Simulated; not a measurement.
## In2O (built on the sites of a database entry of Al2O): from the cell to its phonons

How does In2O (built on the sites of a database entry of Al2O) vibrate, and is this structure a minimum?

Calculated with an electronic-structure code; DFT PBE+D4, scalar-relativistic, plane waves, PAW.

The structure was built from a prototype and need not be the compound's stable phase.

### 1. Set-up

It takes space group Fm-3m (No. 225, cubic). Conventional cell: a = 5.617 Å, b = 5.617 Å, c = 5.617 Å, α = 90.00°, β = 90.00°, γ = 90.00°. Nearest to In lie 4 O at 2.43 Å. O has 8 In at 2.43 Å nearest. Farther neighbours and most contacts between anions are not listed.

### 2. Rough relaxation

A rough relaxation comes first, because large forces or stress need no tight tolerances yet.

input.yaml reads:

```yaml
crystal:
  lattice:
    - [0.0, 2.80827, 2.80827]
    - [2.80827, 0.0, 2.80827]
    - [2.80827, 2.80827, 0.0]
  atoms:
    - { symbol: In, position: [0.25, 0.25, 0.25] }
    - { symbol: In, position: [0.75, 0.75, 0.75] }
    - { symbol: O, position: [0.0, 0.0, 0.0] }
kpoints:
  mp_grid: { grid: [6, 6, 6] }
hamiltonian:
  xc: pbe
  dispersion: d4
scf:
  occupations: { method: gaussian, width: 0.1 }
output:
  forces: true
  stress: true
  eigenvalues: true
relax:
  adjacent_minimum: "off"
  f_tol: 0.05
  max_steps: 80
  cell: { stress_tol: 0.5 }
```

Launch:

```console
> dft run input.yaml --threads 8 --pin off --max-ram 14336MiB --backend cpu --events-out ev --progress --plain --runs-dir out
```

Numbers of over 12 decimals in the logs are rounded to 6 here.

Log:

```text
The last accepted step is kept in <dir> (removed where the run ends without a failure and the disk answers)
Engine: dft, x86_64-unknown-linux-gnu
Pseudopotentials: kind: paw
Pseudopotential: In, paw, valence charge 13, recommended cutoff 420 eV (normal), In.paw
Pseudopotential: O, paw, valence charge 6, recommended cutoff 420 eV (normal), O.paw
Functional definition: PBE
  parameter kappa = 0.804
[...]
--- Relaxed structure (7 steps of the walk, 7 accepted, 2 SCFs on fresh bases) ---
  F+E_penalty+E_count = -11761.94979680 eV   max|allowed force component| = 6.168e-17 eV/Å   (the final SCF, on the basis selected at the relaxed cell)
  cell:  # Å, volume = 63.6761 Å³
    - [0, 3.169438, 3.169438]
    - [3.169438, 0, 3.169438]
    - [3.169438, 3.169438, 0]
  atoms:
    - { symbol: In, position: [0.25, 0.25, 0.25] }
    - { symbol: In, position: [0.75, 0.75, 0.75] }
    - { symbol: O, position: [0, 0, 0] }
[key lines of the parts left out:]
SCF converged after 5 iterations
Free energy (F): -11761.949797 eV
Fermi energy:    8.664037 eV
P = ⅓ Tr σ = -0.0736 GPa (-0.736 kbar)
```

It took 1.9 s on 8 threads of Intel Xeon Platinum 8488C (Sapphire Rapids), shared host; peak memory 0.42 GiB; 9.7 s of CPU time.

The steps of the relaxation:

```tsv
step	energy less that of the first step (eV)	largest force component (eV/Å)	pressure (GPa)	volume (Å³)
1	0.0000	0.0000	39.78	44.29
2	-1.1297	0.0000	16.72	51.09
3	-1.5234	0.0000	4.40	57.46
4	-1.5597	0.0000	0.53	60.14
5	-1.5598	0.0000	0.04	60.52
6*	-1.6842	0.0000	2.66	60.52
7	-1.7035	0.0000	0.72	62.74
8	-1.7034	0.0000	-0.10	63.68
9*	-1.7093	0.0000	-0.07	63.68
```

Relaxation steps marked * repeat the geometry before them on a plane-wave basis chosen anew for their cell, so energy and pressure can jump there.

Forces are held to the 48 operations that the run works with; a distortion that breaks them can't arise in this run.

```tsv
cell as run	before	after	change
a (Å)	3.971	4.482	+12.9 %
b (Å)	3.971	4.482	+12.9 %
c (Å)	3.971	4.482	+12.9 %
volume (Å³/atom)	14.76	21.23	+43.8 %
```

The relaxed structure:

```xyz
3
Lattice="0.0000 3.1694 3.1694 3.1694 0.0000 3.1694 3.1694 3.1694 0.0000" Properties=species:S:1:pos:R:3 pbc="T T T"
In    1.5847    1.5847    1.5847
In    4.7542    4.7542    4.7542
O     0.0000    0.0000    0.0000
```

This step gave:

```
pressure          : -0.07359 GPa
volume per atom   : 21.23 Å³
gap on the k-mesh : 0 eV
```

In this step the volume went from 14.76 to 21.23 Å³/atom.

### 3. Bringing the structure to rest

The cell and atoms are relaxed, since residual forces and stress would shift the frequencies.

input.yaml, the sections that differ from step 2:

```yaml
crystal:
  lattice:
    - [0.0, 3.1694379066, 3.1694379066]
    - [3.1694379066, 0.0, 3.1694379066]
    - [3.1694379066, 3.1694379066, 0.0]
  atoms:
    - { symbol: In, position: [0.25, 0.25, 0.25] }
    - { symbol: In, position: [0.75, 0.75, 0.75] }
    - { symbol: O, position: [0.0, 0.0, 0.0] }
kpoints:
  mp_grid: { grid: [12, 12, 12] }
relax:
  adjacent_minimum: "off"
  f_tol: 0.005
  max_steps: 80
  cell: { stress_tol: 0.05 }
# hamiltonian, scf, output: as in step 2
```

Log:

```text
[...]
Crystal: 3 atoms, lattice volume = 63.676 Å³
Basis set: ecut = 420 eV, 1243 PW (Γ), exchange–correlation on 60×60×60 points (8 copies of the dense FFT grid, shifted against one another)
Bands: 20, of which v1, the nominal top of the filled ones, is band 16 counted from 1 (15 counted from 0)
Symmetry: 48 space group operations
[...]
k-points: 72 of 1728
[...]
--- Relaxed structure (1 steps of the walk, 1 accepted, 1 SCFs on fresh bases) ---
[...]
cell:  # Å, volume = 63.6761 Å³
    - [0.0, 3.1694379066, 3.1694379066]
    - [3.1694379066, 0.0, 3.1694379066]
    - [3.1694379066, 3.1694379066, 0.0]
  atoms:
    - { symbol: In, position: [0.25, 0.25, 0.25] }
    - { symbol: In, position: [0.750000, 0.750000, 0.750000] }
    - { symbol: O, position: [0.0, 0.0, 0.0] }
[key lines of the parts left out:]
SCF converged after 4 iterations
Free energy (F): -11761.943740 eV
Fermi energy:    8.733242 eV
P = ⅓ Tr σ = -0.0270 GPa (-0.270 kbar)
```

Run time: 1.2 s. Hardware: 8 threads; peak memory 0.52 GiB; 7.7 s of CPU time.

Little changed from the start: no atom moved by 0.005 Å and no cell edge by 0.1 %.

Numbers from this step:

* pressure: -0.02697 GPa

In this step the volume went from 21.23 to 21.23 Å³/atom.

### 4. Tight relaxation

Phonons need a cell at rest on their own settings, so the relaxation is repeated with tight tolerances on forces and stress on the k mesh and occupations of the first response run.

input.yaml, the sections that differ from step 3:

```yaml
scf:
  occupations: { method: methfessel_paxton, width: 0.2 }
relax:
  adjacent_minimum: "off"
  f_tol: 0.001
  max_steps: 60
  cell: { stress_tol: 0.01 }
# crystal, kpoints, hamiltonian, output: as in step 3
```

Log:

```text
[...]
Crystal: 3 atoms, lattice volume = 63.676 Å³
Basis set: ecut = 420 eV, 1243 PW (Γ), exchange–correlation on 60×60×60 points (8 copies of the dense FFT grid, shifted against one another)
Bands: 20, of which v1, the nominal top of the filled ones, is band 16 counted from 1 (15 counted from 0)
Symmetry: 48 space group operations
[...]
k-points: 72 of 1728
[...]
k-point 71: bands = [... 12 lower, 3.3325, 4.7420, 8.3394, 8.3394, 8.8130, 9.2063, 13.5763, 13.5763]
--- Relaxed structure (3 steps of the walk, 2 accepted, 1 SCFs on fresh bases) ---
[...]
cell:  # Å, volume = 63.6597 Å³
    - [0, 3.169165, 3.169165]
    - [3.169165, 0, 3.169165]
    - [3.169165, 3.169165, 0]
  atoms:
    - { symbol: In, position: [0.250000, 0.250000, 0.250000] }
    - { symbol: In, position: [0.750000, 0.750000, 0.750000] }
    - { symbol: O, position: [0, 0, 0] }
[key lines of the parts left out:]
SCF converged after 5 iterations
Free energy (F): -11761.939825 eV
Fermi energy:    8.731512 eV
P = ⅓ Tr σ = -0.0008 GPa (-0.008 kbar)
```

Wall time 2.2 s (8 threads); peak memory 0.53 GiB.

Little changed from the start: no atom moved by 0.005 Å and no cell edge by 0.1 %.

Numbers from this step:

```yaml
pressure: -7.77e-4 GPa
volume_per_atom: 21.22 Å³
```

The forces vanish by symmetry and the pressure is -0.001 GPa, within the tolerances set. The cell now holds 21.22 Å³/atom.

### 5. Modes at Γ

The zone centre comes first: it holds the modes that light can see, as far as symmetry allows. No field response is asked, since the mesh shows no gap.

input.yaml, the sections that differ from step 4:

```yaml
crystal:
  lattice:
    - [0.0, 3.1691648939, 3.1691648939]
    - [3.1691648939, 0.0, 3.1691648939]
    - [3.1691648939, 3.1691648939, 0.0]
  atoms:
    - { symbol: In, position: [0.25, 0.25, 0.25] }
    - { symbol: In, position: [0.75, 0.75, 0.75] }
    - { symbol: O, position: [0.0, 0.0, 0.0] }
output:
  eigenvalues: true
phonons:
  method: dfpt
# kpoints, hamiltonian, scf: as in step 4
# relax: removed
```

Log:

```text
zone centre: on kpoints.mp_grid the ground state, and the responses unless they are solved on pairs of k-points, stand on 163 of the mesh's 1728 k-points, reduced under 8 symmetry operations, with k and −k counted as one. Each operation leaves every solved displacement unchanged or reverses it
[...]
Crystal: 3 atoms, lattice volume = 63.660 Å³
Basis set: ecut = 420 eV, 1243 PW (Γ), exchange–correlation on 60×60×60 points (8 copies of the dense FFT grid, shifted against one another)
Bands: 20, of which v1, the nominal top of the filled ones, is band 16 counted from 1 (15 counted from 0)
Symmetry: 48 space group operations
k-points: 163 of 1728 (irreducible under 8 space group operations, time reversal used)
[...]
SCF iter   1: F=—  HF=-11761.941231 eV  |F-HF|=—  |Δ(HF+E_count)|=         —  Δρ=1.98e-3  dr2=4.27e-3  ethr=1.77e-3  ⟨swp⟩=5.2  Hψ=14528  notcnv=0
[...]
SCF iter  10: F=-11761.939825 eV  HF=-11761.939825 eV  |F-HF|=3.64e-12  |Δ(HF+E_count)|=  7.28e-12  S|Δr|=    0.00e0  Δρ=2.66e-8  dr2=3.15e-13  ethr=1.00e-12  ⟨swp⟩=5.8  Hψ=13823  notcnv=0
SCF 1 converged in 10 iterations: F = -11761.939825 eV  dr2 = 3.15e-13
[...]
DFPT response loops at Γ: preconditioner auto → Kerker (q_TF=auto, 2.433 Å⁻¹) (partly filled bands, converged f_vac=0.016); β = 1.00, the filter's whole step (`scf.mixing.beta` (0.50) is not read by the response loops under this deck's `scf.mixing.preconditioner`; to damp them name `kerker` or `kerker_dos`, under which they read `scf.mixing.beta`, and type it under 1.00, their step now; both keys bind the ground state too); Broyden in place of MSR1
SCF converged after 10 iterations
[...]
Free energy (F): -11761.939825 eV
[...]
Internal energy: -11761.942175 eV  (E = F + TS)
E sigma→0 (E₀):  -11761.940413 eV
Entropy (-TS):   0.002350 eV (0.783 meV/atom)
Fermi energy:    8.731511 eV
[...]
--- Band table (eV; the first three rows and the last of 163) ---
  k-point 0: bands = [... 12 lower, 6.2380, 6.2380, 6.2380, 10.5573, 10.6754, 10.6754, 10.6754, 15.5330]
  k-point 1: bands = [... 12 lower, 6.2097, 6.2097, 6.2105, 9.4982, 10.7504, 10.7504, 11.7994, 15.2745]
  k-point 2: bands = [... 12 lower, 6.0433, 6.1365, 6.1365, 8.6939, 10.9478, 10.9478, 12.7020, 14.8039]
  k-point 162: bands = [... 12 lower, 3.3325, 4.7420, 8.3394, 8.3394, 8.8130, 9.2063, 13.5763, 13.5763]
--- Phonons (Γ-DFPT): 2 representative perturbations + reference, on 163 of 1728 k-points (Σ response iterations 6) ---
  k mesh reduced under 8 symmetry operations, with k and −k counted as one. Each operation leaves every solved displacement unchanged or reverses it
  ASR residual: 4.082e-5 → 0.000e0 eV/Å²; symmetrization residual: 2.686e-6 eV/Å²
  pairwise dispersion correction: d4 (s6 = 1.0, s8 = 0.95948085, s9 = 1.0, a1 = 0.38574991, a2_bohr = 4.80688534), with the weights of each atom's references fixed at the reference crystal's, and the forces and stress that the weights' published response gives there kept as a pressure on the atom's counted neighbours (hamiltonian.dispersion)
  ASR residual per site (eV/Å²): 4.08e-5 4.08e-5 1.07e-5
  Γ frequencies (cm⁻¹): -119.13 -119.13 -119.13 0.00 0.00 0.00 103.03 103.03 103.03
  non-analytic LO–TO correction: not included (Born effective charges unavailable; polar crystals: no LO–TO splitting at Γ)
```

Elapsed: 6.8 s, on 8 threads; peak memory 1.1 GiB; 45 s of CPU time.

In the SCF lines HF is the Harris–Foulkes energy and dr2 the Hartree energy of the density residual, in eV; the loop may stop once dr2 is under the threshold and the program's other checks hold. Hψ counts applications of the Hamiltonian.

This step gave:

```
sum-rule residual before enforcement                    : 4.08e-5 eV/Å²
point group                                             : m-3m
highest optical mode at the zone centre (no LO-TO term) : 103.0 cm⁻¹
lowest optical zone-centre mode                         : -119.1 cm⁻¹
```

Patterns of degenerate modes are one choice out of their space. The modes at Γ (shares of kinetic energy by element, %) (negative means imaginary):

```tsv
mode	frequency (cm⁻¹)	symmetry	In %	O %
1	-119.1	T1u	7	93
2	-119.1	T1u	7	93
3	-119.1	T1u	7	93
4	0.0	acoustic	93	7
5	0.0	acoustic	93	7
6	0.0	acoustic	93	7
7	103.0	T2g	100	0
8	103.0	T2g	100	0
9	103.0	T2g	100	0
```

Displacements in mode 3 (-119.1 cm⁻¹), the largest set to 1:
```
In1  0.00  0.00 -0.07
In2  0.00  0.00 -0.07
O3   0.00  0.02  1.00
```

Displacements in mode 8 (103.0 cm⁻¹), the largest set to 1:
```
In1  0.00 -0.02 -1.00
In2  0.00  0.02  1.00
O3   0.00  0.00  0.00
```

Before it was imposed, the acoustic sum rule was missed by 4.1e-5 eV/Å². Small misses are needed for a sound result but don't prove that mesh and cutoff are converged. The lowest optical mode is imaginary, 119.1i cm⁻¹, so the energy falls along it.

[end of part 1 of 2]

[Logs are printed without paths, hosts, clocks, repeated set-up lines and the standing remarks that a program may print on its own settings, such as how far it seeks lower states.]

[Hosts, paths, dates, database ids (printed as entryN), source tags and the programs' standing remarks are cut or masked in the printed files.]
